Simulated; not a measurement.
**What other settings do to the phonons of NiO2 monolayer (1T)**

Which inputs matter for the phonons of NiO2 monolayer (1T), and which break the run?

Program: an electronic-structure code. Level of theory: DFT PBEsol, scalar-relativistic, plane waves, PAW. Results are calculated unless marked as measured.

## 1. Set-up

The cell holds 3 atoms: 1 Ni and 2 O. Cell: a = 2.783 Å, b = 2.783 Å, c = 28.308 Å, α = 90.0°, β = 90.0°, γ = 120.0°. Vacuum lies along c.

## 2. Linear response at the zone centre

The cell comes from relaxations at this level that are not shown. The zone centre comes first: it holds the modes that light can see, as far as symmetry allows. The response to a homogeneous field gives the Born charges and the dielectric tensor, and its change with displacement the Raman tensors.

input.yaml reads:

```yaml
crystal:
  lattice:
    - [2.7833739096, 0.0, 0.0]
    - [-1.3916869548, 2.410472514, 0.0]
    - [0.0, 0.0, 28.308]
  atoms:
    - { symbol: Ni, position: [0.0, 0.0, 0.3532570298] }
    - { symbol: O, position: [0.3333333333, 0.6666666667, 0.3862288871] }
    - { symbol: O, position: [0.6666666667, 0.3333333333, 0.3202851726] }
  periodic: [true, true, false]
kpoints:
  mp_grid: { grid: [12, 12, 1] }
hamiltonian:
  xc: pbesol
scf:
  occupations: { method: fixed }
output:
  eigenvalues: true
phonons:
  method: dfpt
  dielectric: true
  raman: true
```

On the command line:

```console
$ dft run input.yaml --threads 8 --pin off --max-ram 14336MiB --backend cpu --events-out ev --progress --plain --runs-dir out
```

Numbers of over 12 decimals in the logs are rounded to 6 here.

What it wrote:

```text
Warning: phonons.dielectric: true without phonons.rigid_motions: the static dielectric tensor ε⁰ will be withheld (ε∞, Z* and the rows of modes are given); for a crystal or a slab, whose only rigid motions are the translations, set phonons.rigid_motions: translations
Warning: crystal.symmetry: narrowed to the stabiliser of the run's FFT grids — unitary ops 12 → 6. A phonons.method: dfpt run fills in the rows of the dynamical matrix that it does not solve by its symmetry operations, which is exact only for operations that map its FFT grids onto themselves: filled in by any other, the frequencies could depend on the order in which like atoms are typed, or, by more than the grids' own error, on where the crystal sits among the grids' points. Excluded: 6 operations. The run can therefore solve more perturbations, solve them on more k-points, or both, and cost more. [rest of the remark cut]
Engine: dft, aarch64-unknown-linux-gnu
Pseudopotentials: kind: paw
Pseudopotential: Ni, paw, valence charge 18, recommended cutoff 420 eV (normal), Ni.paw
Pseudopotential: O, paw, valence charge 6, recommended cutoff 420 eV (normal), O.paw
Functional definition: PBEsol
  exchange = pbesol_x
  correlation = pbesol_c
Crystal: 3 atoms, lattice volume = 189.925 Å³
Basis set: ecut = 420 eV, 3755 PW (Γ), exchange–correlation on 40×40×384 points (8 copies of the dense FFT grid, shifted against one another)
Bands: 19, of which v1, the nominal top of the filled ones, is band 15 counted from 1 (14 counted from 0)
Symmetry: 12 space group operations
k-points: 43 of 144 (irreducible under 2 space group operations, time reversal used)
Non-local potential: Ni, projectors of the file, l = 0: 3, l = 1: 2, l = 2: 3, l = 3: 1
Non-local potential: O, projectors of the file, l = 0: 2, l = 1: 2, l = 2: 1
PAW form: soft (Blöchl's): semilocal exchange-correlation on the pseudo side does not see the compensation charge
PAW frozen core: Ni, regenerated for the run's functional, and the local potential with it (the file was generated under x = pbe(κ = 0.804, μ = 0.219515), c = pbe(β = 0.066725))
PAW frozen core: O, regenerated for the run's functional, and the local potential with it (the file was generated under x = pbe(κ = 0.804, μ = 0.219515), c = pbe(β = 0.066725))
PAW one-centre angular grid: Ni, 590 points (default); XC on 64 Gauss nodes
PAW one-centre angular grid: O, 110 points (default); XC on 64 Gauss nodes
Initial density: superposition of atomic densities (neutral atoms: chi_scale 0, normalization atom), corrected by the library's trained network
Initial wavefunctions: pseudopotential atomic-orbital guess
Functional: x = pbesol(κ = 0.804, μ = 0.123457), c = pbesol(β = 0.046)
SCF iter   1: F=—  HF=-6923.851616 eV  |F-HF|=—  |Δ(HF+E_count)|=         —  Δρ=6.42e-3  dr2=3.99e-2  ethr=1.77e-3  ⟨swp⟩=6.4  Hψ=4409  notcnv=0  defer=86
preconditioner: auto → Resta (q_TF=auto, 2.006 Å⁻¹)  ε∞=2.1  [insulator: Δε(μ)=1.349 eV  Ē_g=12.058 eV  n_scr=18 (ndim 8)  ℏωp=12.6 eV  f_vac=0.832  ε∞_Penn≈2.1  vacuum switching on, ρ_ref=1.1e-2 e/Å³]
SCF iter   2: F=—  HF=-6923.836495 eV  |F-HF|=—  |Δ(HF+E_count)|=   1.51e-2  Δρ=1.32e-3  dr2=9.06e-4  ethr=1.33e-4  ⟨swp⟩=3.2  Hψ=2207  notcnv=0  defer=86
SCF iter   3: F=—  HF=-6923.836920 eV  |F-HF|=—  |Δ(HF+E_count)|=   4.25e-4  Δρ=9.97e-4  dr2=1.31e-3  ethr=3.02e-6  ⟨swp⟩=3.6  Hψ=1987  notcnv=0  defer=86
SCF iter   4: F=—  HF=-6923.837083 eV  |F-HF|=—  |Δ(HF+E_count)|=   1.63e-4  Δρ=1.46e-3  dr2=2.73e-3  ethr=3.02e-6  ⟨swp⟩=3.0  Hψ=1817  notcnv=0  defer=86
SCF iter   5: F=—  HF=-6923.836850 eV  |F-HF|=—  |Δ(HF+E_count)|=   2.33e-4  Δρ=1.10e-4  dr2=7.80e-6  ethr=3.02e-6  ⟨swp⟩=3.1  Hψ=1350  notcnv=0  defer=86
SCF iter   6: F=—  HF=-6923.836865 eV  |F-HF|=—  |Δ(HF+E_count)|=   1.52e-5  Δρ=9.97e-5  dr2=1.09e-5  ethr=2.60e-8  ⟨swp⟩=3.2  Hψ=1907  notcnv=0  defer=86
SCF iter   7: F=—  HF=-6923.836864 eV  |F-HF|=—  |Δ(HF+E_count)|=   1.13e-6  Δρ=1.54e-5  dr2=1.44e-7  ethr=2.60e-8  ⟨swp⟩=3.0  Hψ=1548  notcnv=0  defer=86
SCF iter   8: F=—  HF=-6923.836935 eV  |F-HF|=—  |Δ(HF+E_count)|=   7.17e-5  Δρ=1.89e-6  dr2=5.06e-9  ethr=4.81e-10  ⟨swp⟩=3.4  Hψ=1891  notcnv=0  defer=86
SCF iter   9: F=—  HF=-6923.836935 eV  |F-HF|=—  |Δ(HF+E_count)|=  5.01e-10  Δρ=1.23e-6  dr2=1.19e-9  ethr=1.69e-11  ⟨swp⟩=3.6  Hψ=1857  notcnv=0  defer=86
SCF iter  10: F=-6923.836935 eV  HF=-6923.836935 eV  |F-HF|=3.64e-11  |Δ(HF+E_count)|=  1.69e-10  Δρ=8.67e-8  dr2=1.89e-11  ethr=1.00e-12  ⟨swp⟩=21.5  Hψ=9400  notcnv=0
SCF 1 converged in 10 iterations: F = -6923.836935 eV  dr2 = 1.89e-11
  greatest PAW one-centre occupation: 1.000 electrons in one spin orbital (limit 2), on the Ni atom at site 0 (counted from 0), in its partial waves of l = 0
DFPT response loops at Γ: preconditioner auto → none (the input reference at scf.mixing.eps_inf says where Resta's filter doesn't serve); β = 0.50; Broyden in place of MSR1
── the response to a field inside a basis, on 18×18×2 k-points: an SCF that follows is theirs, and a resumed run solves both again ──
Bands: 16, of which v1, the nominal top of the filled ones, is band 15 counted from 1 (14 counted from 0)
k-points: 171 of 648 (irreducible under 2 space group operations, time reversal used)
Initial density: handed on by an earlier stage of this run
Initial wavefunctions: pseudopotential atomic-orbital guess (no wavefunctions were taken with the density)
Eigensolver: Dense (171 Hₖ)
SCF iter   1: F=—  HF=-6923.832561 eV  |F-HF|=—  |Δ(HF+E_count)|=         —  Δρ=2.50e-4  dr2=2.09e-5  ethr=1.00e-1
preconditioner: auto → Resta (q_TF=auto, 2.006 Å⁻¹)  ε∞=4.0  [insulator: Δε(μ)=1.297 eV  Ē_g=7.322 eV  n_scr=18 (ndim 8)  ℏωp=12.6 eV  f_vac=0.832  ε∞_Penn≈4.0  vacuum switching on, ρ_ref=3.9e-3 e/Å³]
SCF iter   2: F=—  HF=-6923.832568 eV  |F-HF|=—  |Δ(HF+E_count)|=   7.14e-6  Δρ=2.23e-4  dr2=6.10e-5  ethr=6.97e-8
SCF iter   3: F=—  HF=-6923.832583 eV  |F-HF|=—  |Δ(HF+E_count)|=   1.51e-5  Δρ=3.45e-4  dr2=1.54e-4  ethr=6.97e-8  recentre
SCF iter   4: F=—  HF=-6923.832565 eV  |F-HF|=—  |Δ(HF+E_count)|=   1.77e-5  Δρ=2.07e-5  dr2=3.48e-7  ethr=6.97e-8
SCF iter   5: F=—  HF=-6923.832566 eV  |F-HF|=—  |Δ(HF+E_count)|=   1.22e-7  Δρ=1.13e-5  dr2=1.97e-7  ethr=1.16e-9
SCF iter   6: F=—  HF=-6923.832566 eV  |F-HF|=—  |Δ(HF+E_count)|=   2.36e-8  Δρ=1.24e-6  dr2=3.09e-9  ethr=6.56e-10
SCF iter   7: F=—  HF=-6923.832566 eV  |F-HF|=—  |Δ(HF+E_count)|=   1.71e-8  Δρ=1.06e-6  dr2=1.58e-9  ethr=1.03e-11
SCF iter   8: F=—  HF=-6923.832566 eV  |F-HF|=—  |Δ(HF+E_count)|=   6.46e-9  Δρ=3.13e-7  dr2=1.37e-10  ethr=5.27e-12
SCF iter   9: F=-6923.832566 eV  HF=-6923.832566 eV  |F-HF|=4.27e-11  |Δ(HF+E_count)|=  5.09e-11  Δρ=6.23e-8  dr2=5.74e-12  ethr=1.00e-12
SCF 1 converged in 9 iterations: F = -6923.832566 eV  dr2 = 5.74e-12
  greatest PAW one-centre occupation: 1.000 electrons in one spin orbital (limit 2), on the Ni atom at site 0 (counted from 0), in its partial waves of l = 1
DFPT response loops at Γ: mixed as the last ones told, above
DFPT response loops at Γ: mixed as the last ones told, above
SCF converged after 10 iterations
Free energy (F): -6923.836935 eV
Harris-Foulkes:  -6923.836935 eV  (|F-HF|=3.64e-11)
Internal energy: -6923.836935 eV  (E = F + TS)
E sigma→0 (E₀):  -6923.836935 eV
Fermi energy:    -8.055402 eV
--- Per-component energies (eV) ---
  E_band       = -960.317507
  E_kinetic    = 623.845499
  E_local      = -80366.131313  (includes V_loc(G=0)·N_el)
  E_nonlocal   = 723.358638
  E_hartree    = 39463.181031
  E_xc         = -228.971010
  E_vxc        = -294.659210  (∫ρ·V_xc dr)
  E_paw        = -1887.555129  (= ΣΔE_a)
  E_vpaw       = -573.097423  (= ΣTr[D̂ρ^β])
  E_aug_tail   = 0.004805  (compensation charges beyond the density's cutoff)
  E_ewald      = 34748.162678
  E_core_change = 0.267865  (= ΣΔE_core)
  E_smearing   = -0.000000  (= −TS)
  E_closure    = -0.000000  (closes the sum)
  Σ components = -6923.836935   (vs F -6923.836935, Δ=0.00e0)
--- Band table (eV; the first three rows and the last of 43) ---
  k-point 0: bands = [... 11 lower, -9.3875, -9.0480, -9.0480, -8.1283, -5.5977, -5.5977, -0.6932, -0.2673]
  k-point 1: bands = [... 11 lower, -9.2465, -9.1438, -8.8957, -8.0673, -5.8401, -5.6547, -0.4659, -0.0954]
  k-point 2: bands = [... 11 lower, -9.3403, -8.8428, -8.7123, -8.0755, -6.3900, -5.7718, 0.1521, 0.4118]
  k-point 42: bands = [... 11 lower, -10.1459, -9.4896, -9.0554, -8.3597, -6.4018, -6.3250, 4.0789, 4.1440]
--- Phonons (Γ-DFPT): 6 representative perturbations + reference, on 43 of 144 k-points (Σ response iterations 33) ---
  ASR residual: 2.060e-4 → 0.000e0 eV/Å²; symmetrization residual: 4.263e-6 eV/Å²
  The last average, over the group as it would stand without the narrowing to the FFT grids, took up to 8.417e-7 eV/Å² of the zone centre's force constants
  ASR residual per site (eV/Å²): 2.06e-4 1.01e-4 9.99e-5
  Γ frequencies (cm⁻¹): 0.00 0.00 0.00 496.92 496.92 571.89 577.99 577.99 659.19
  ε∞ (high-frequency dielectric tensor):
        3.188966    -0.000000     0.000000
        0.000000     3.188966     0.000000
        0.000000     0.000000     1.107258
  α∞ (the layer's polarisability for a field applied outside it; Å, Gaussian; ε∞ is over the cell's 28.308 Å):
        4.931038    -0.000000     0.000000
        0.000000     4.931038     0.000000
        0.000000     0.000000     0.241618
  ε⁰ (static dielectric tensor): not given — the deck does not say what the cell's rigid motions are, and on a molecule in a box or a wire the rigid rotations would enter the sum over the modes at Γ. For a crystal or a slab, whose only rigid motions are the translations, set phonons.rigid_motions: translations.
  Born effective charges Z* (e; rows j = field, columns β = displacement):
    site 0:
         3.69228   -0.00000    0.00000
         0.00000    3.69228    0.00000
         0.00000    0.00000    0.19115
    site 1:
        -1.84614    0.00000   -0.00000
        -0.00000   -1.84614   -0.00000
        -0.00000   -0.00000   -0.09558
    site 2:
        -1.84614    0.00000   -0.00000
        -0.00000   -1.84614   -0.00000
        -0.00000   -0.00000   -0.09558
  Z* charge neutrality: 1.511e-3 e pre-enforcement
  solved inside a basis spanned on kpoints, on 18×18×2 k-points: ε∞ is read to err by 9.5e-3, Z* by 2.1e-2 e (field_mesh: kpoints solves on kpoints); Z* is corrected for what the basis lacks
  Raman tensors (in the event stream and the table raman_tensors.tsv): an entry may err by 1.3e-1 Å², one of the second-order susceptibility by 1.2e-19 pm/V (basis, points and sum rule); their sum over the sites missed zero by 1.776e-15 Å² ahead of its enforcement
  optical modes at Γ without the LO–TO term, one row a degenerate level:
      ω (cm⁻¹)  modes    IR ((D/Å)²/amu)  static Raman (Å⁴/amu)  depolarisation
        496.92      2             0.0000               332.6388           0.750
        571.89      1             0.0000               100.1376           0.099
        577.99      2            30.3763                 0.0000               —
        659.19      1             0.0407                 0.0000               —
```

Run time: 2.8 min. Hardware: 8 threads of Arm Neoverse V2, shared host; peak memory 2.9 GiB.

In the SCF lines HF is the Harris–Foulkes energy and dr2 the Hartree energy of the density residual, in eV; the loop may stop once dr2 is under the threshold and the program's other checks hold. Hψ counts applications of the Hamiltonian.

This run has no spin polarisation, although Ni can carry a moment.

Numbers from this step:

```yaml
gap_on_the_k_mesh: 1.303 eV
sum_rule_residual_before_enforcement: 2.06e-4 eV/Å²
miss_of_the_charge_sum_rule: 0.001511 e
estimated_error_of_the_dielectric_tensor: 0.009549
estimated_error_of_the_born_charges: 0.02107 e
point_group: -3m
area_per_atom: 2.236 Å²
highest_optical_mode_at_the_zone_centre_no_lo_to_term: 659.2 cm⁻¹
lowest_optical_zone_centre_mode: 496.9 cm⁻¹
largest_born_charge_third_of_the_trace: 2.525 e
```

Without the LO-TO term. Patterns of degenerate modes are one choice out of their space. Modes at Γ, with each element's share of the kinetic energy:

```tsv
mode	frequency (cm⁻¹)	symmetry	Ni %	O %
1	0.0	acoustic	65	35
2	0.0	acoustic	65	35
3	0.0	acoustic	65	35
4	496.9	Eg	0	100
5	496.9	Eg	0	100
6	571.9	A1g	0	100
7	578.0	Eu	35	65
8	578.0	Eu	35	65
9	659.2	A2u	35	65
```

Displacements in mode 5 (496.9 cm⁻¹), the largest set to 1:
```
Ni1  0.00  0.00  0.00
O2   1.00  0.08  0.00
O3  -1.00 -0.08  0.00
```

Displacements in mode 9 (659.2 cm⁻¹), the largest set to 1:
```
Ni1  0.00  0.00  0.55
O2   0.00  0.00 -1.00
O3   0.00  0.00 -1.00
```

Before it was imposed, the acoustic sum rule was missed by 2.1e-4 eV/Å² and the charge sum rule by 0.0015 e. Small misses are needed for a sound result but don't prove that mesh and cutoff are converged. The lowest optical mode is real, 497 cm⁻¹.

## 3. The dispersion

Stability and thermal properties need the whole zone. Linear response on a 6×6×1 q mesh gives force constants as far as a supercell of that size would, and the tensors from the zone-centre run are typed in so that the long-range dipole term is interpolated apart.

input.yaml, the sections that differ from step 2:

```yaml
phonons:
  method: dfpt
  qmesh: [6, 6, 1]
  temperatures: { t_max: 1000, t_step: 50 }
  qpath:
    path:
      - [0.0, 0.0, 0.0]
      - [0.5, 0.0, 0.0]
      - [0.33333333, 0.33333333, 0.0]
      - [0.0, 0.0, 0.0]
    npoints: 10
  isolated: true
  non_analytic_term:
    high_frequency_dielectric_tensor: [[3.189, 0.0, 0.0], [0.0, 3.189, 0.0], [0.0, 0.0, 1.1073]]
    born_effective_charges:
      - { species: Ni, tensor: [[3.6923, 0.0, 0.0], [0.0, 3.6923, 0.0], [0.0, 0.0, 0.1912]] }
      - { species: O, tensor: [[-1.8461, 0.0, 0.0], [0.0, -1.8461, 0.0], [0.0, 0.0, -0.0956]] }
      - { species: O, tensor: [[-1.8461, 0.0, 0.0], [0.0, -1.8461, 0.0], [0.0, 0.0, -0.0956]] }
    source: "zone-centre run at this cell"
# crystal, kpoints, hamiltonian, scf, output: as in step 2
```

What it wrote:

```text
Warning: phonons: the dynamical matrix that this run interpolates holds no multipole term above the dipole-dipole one, and a site of this crystal is no centre of inversion, so its interpolated transverse optical and acoustic branches and sound speeds can stay off near Gamma, and the density of states and the thermodynamics with them. What a run solves at a wave vector of phonons.qpoints, Gamma apart, where the deck admits one, is free of this, and under fd what a larger phonons.supercell samples
[...]
Crystal: 3 atoms, lattice volume = 189.925 Å³
Basis set: ecut = 420 eV, 3755 PW (Γ), exchange–correlation on 40×40×384 points (8 copies of the dense FFT grid, shifted against one another)
Bands: 19, of which v1, the nominal top of the filled ones, is band 15 counted from 1 (14 counted from 0)
Symmetry: 12 space group operations
k-points: 19 of 144 (irreducible under 6 space group operations, time reversal used)
[...]
SCF iter   1: F=—  HF=-6923.851431 eV  |F-HF|=—  |Δ(HF+E_count)|=         —  Δρ=6.42e-3  dr2=3.98e-2  ethr=1.77e-3  ⟨swp⟩=6.3  Hψ=1937  notcnv=0  defer=38
[...]
SCF iter  11: F=-6923.836935 eV  HF=-6923.836935 eV  |F-HF|=5.73e-11  |Δ(HF+E_count)|=  5.09e-11  Δρ=2.12e-8  dr2=1.00e-12  ethr=1.00e-12  ⟨swp⟩=21.7  Hψ=3533  notcnv=0
SCF 1 converged in 11 iterations: F = -6923.836935 eV  dr2 = 1.00e-12
[...]
NSCF: frozen V_eff on 19 k-points
[...]
DFPT response loops at q = (0, 0, 0) (fractional): preconditioner auto → none (the input reference at scf.mixing.eps_inf says where Resta's filter doesn't serve); β = 0.50; Broyden in place of MSR1
[...]
SCF converged after 11 iterations
Free energy (F): -6923.836935 eV
[...]
Internal energy: -6923.836935 eV  (E = F + TS)
E sigma→0 (E₀):  -6923.836935 eV
Fermi energy:    -8.055397 eV
[...]
--- Band table (eV; the first three rows and the last of 19) ---
  k-point 0: bands = [... 11 lower, -9.3875, -9.0480, -9.0480, -8.1283, -5.5977, -5.5977, -0.6932, -0.2672]
  k-point 1: bands = [... 11 lower, -9.2465, -9.1438, -8.8957, -8.0673, -5.8401, -5.6547, -0.4659, -0.0953]
  k-point 2: bands = [... 11 lower, -9.3403, -8.8428, -8.7123, -8.0755, -6.3899, -5.7717, 0.1521, 0.4118]
  k-point 18: bands = [... 11 lower, -10.8432, -9.7468, -8.6819, -8.6819, -6.3891, -6.3891, 6.5088, 6.6262]
--- Phonons (Γ-DFPT): 6 representative perturbations + reference (Σ response iterations 32) ---
  ASR residual: 4.899e-5 → 0.000e0 eV/Å²; symmetrization residual: 2.085e-6 eV/Å²
[...]
ASR residual per site (eV/Å²): 4.90e-5 2.26e-5 1.82e-5
  Γ frequencies (cm⁻¹): 0.00 0.00 0.00 496.92 496.92 571.89 577.99 577.99 659.19
--- Phonons (arbitrary-q DFPT): 7 irreducible q on the 6×6×1 mesh ---
  q = [0.0000, 0.0000, 0.0000] (star 1, of the zone-centre solve; hermiticity 1.26e-7, symmetrization 1.07e-12, taken by the last average 3.65e-8): -0.00 -0.00 0.00 496.92 496.92 571.89 577.99 577.99 659.19
  q = [0.0000, 0.1667, 0.0000] (star 6, 9 solved perturbations on 78 of 144 k-point pairs; hermiticity 1.21e-7, symmetrization 2.43e-11, taken by the last average 3.38e-8): 51.69 118.30 186.52 508.99 522.55 568.88 578.44 615.63 641.79
[...]
q = [0.1667, 0.1667, 0.0000] (star 6, 6 solved perturbations in 666 linear systems a pass and spin channel, the states on 144 of 144 k-point pairs; hermiticity 8.74e-8, symmetrization 5.70e-11, taken by the last average 3.98e-8): 125.23 216.91 303.41 531.64 531.90 552.41 587.46 593.46 622.25
[...]
sum rule: each row above includes the acoustic sum rule's correction from the zone centre's row sums; it moved no ω² by more than (0.62 cm⁻¹)²
  mesh force constants: q→R imaginary residual 1.28e-18; ASR residual 4.899e-5 → 0.000e0 eV/Å²; symmetrization residual 2.487e-14 eV/Å²
  interpolated dispersion: 31 rows × 9 modes
  density of states and harmonic sums: on the 30×30×1 q-mesh, interpolated from the force constants of a 6×6×1 supercell (with the dipole–dipole term of supplied tensors)
  largest difference from the sums on the solved wave vectors: F 2.52e-2 eV, S 3.22e-5 and C_V 6.87e-6 eV/K
  zero-point energy: 0.255626 eV/cell   skipped modes (ω ≤ 0): 3   left out of the sums: 3.70e-4 of the cell's modes: C_V's classical limit lies that fraction below 3 k_B per atom; for a crystal, a wire or a layer, F and S can be off by more, and a phonons.interpolated_qmesh denser along its periods is the remedy for the sampling
```

It took 3.2 min on 8 threads; peak memory 1.6 GiB.

This step gave:

- sum-rule residual before enforcement: 4.90e-5 eV/Å²
- lowest frequency on the path: 0 cm⁻¹
- highest frequency on the path or at a solved wavevector: 659.2 cm⁻¹
- mean frequency: 458.4 cm⁻¹
- lowest mode on the q mesh (acoustic modes at Γ apart): 51.69 cm⁻¹
- zero-point energy per atom: 85.21 meV
- heat capacity at 300 K: 16.64 J/(mol atoms K)
- vibrational entropy at 300 K: 13.13 J/(mol atoms K)

Frequencies (cm⁻¹) solved at each irreducible wavevector; negative means imaginary. Frequencies by wavevector, by row:

```tsv
q in reciprocal lattice units	star	mode 1	mode 2	mode 3	mode 4	mode 5	mode 6	mode 7	mode 8	mode 9
0 0 0	1	0	0	0	496.9	496.9	571.9	578	578	659.2
0 0.1667 0	6	51.7	118.3	186.5	509	522.5	568.9	578.4	615.6	641.8
0 0.3333 0	6	164	234	348.7	505.1	523.5	561.2	564.7	596.1	634.8
0 -0.5 0	3	239.2	301.5	444.1	455.5	468.8	569.9	578.8	586	629.7
0.1667 0.1667 0	6	125.2	216.9	303.4	531.6	531.9	552.4	587.5	593.5	622.2
0.1667 0.3333 0	12	216.3	320.3	412	484.4	504.7	564	583.6	595.6	607.7
0.3333 0.3333 0	2	239.7	403.2	403.2	498.9	498.9	536.4	594.2	594.2	597.5
```

Symmetry leaves 7 wavevectors to solve. The lowest mode among them, the acoustic zeros apart, lies at q = (0, 0.167, 0) and is real, 51.7 cm⁻¹.

## 4. Test: Raman on, field off

The change under test: Raman on, field off. Against the base run the input also has no q mesh and a cap on SCF iterations.

input.yaml, the sections that differ from step 3:

```yaml
scf:
  occupations: { method: fixed }
  max_iter: 60
phonons:
  method: dfpt
  dielectric: false
  raman: true
# crystal, kpoints, hamiltonian, output: as in step 3
```

What it wrote:

```text
Error: invalid value for `phonons.raman`: set without dielectric: true under method: dfpt — Raman tensors are formed of the response to a field; remove raman, or set dielectric: true
```

It took 0.02 s on 8 threads; peak memory 0.032 GiB.

The input was rejected at the start.

The program's message: “Error: invalid value for `phonons.raman`: set without dielectric: true under method: dfpt — Raman tensors are formed of the response to a field; remove raman, or set dielectric: true”

The fault put into the input: Raman tensors without the field response.

(Continued in part 2 of 2.)

[Logs are printed without paths, hosts, clocks, repeated set-up lines and the standing remarks that a program may print on its own settings, such as how far it seeks lower states.]

[Hosts, paths, dates, database ids (printed as entryN), source tags and the programs' standing remarks are cut or masked in the printed files.]
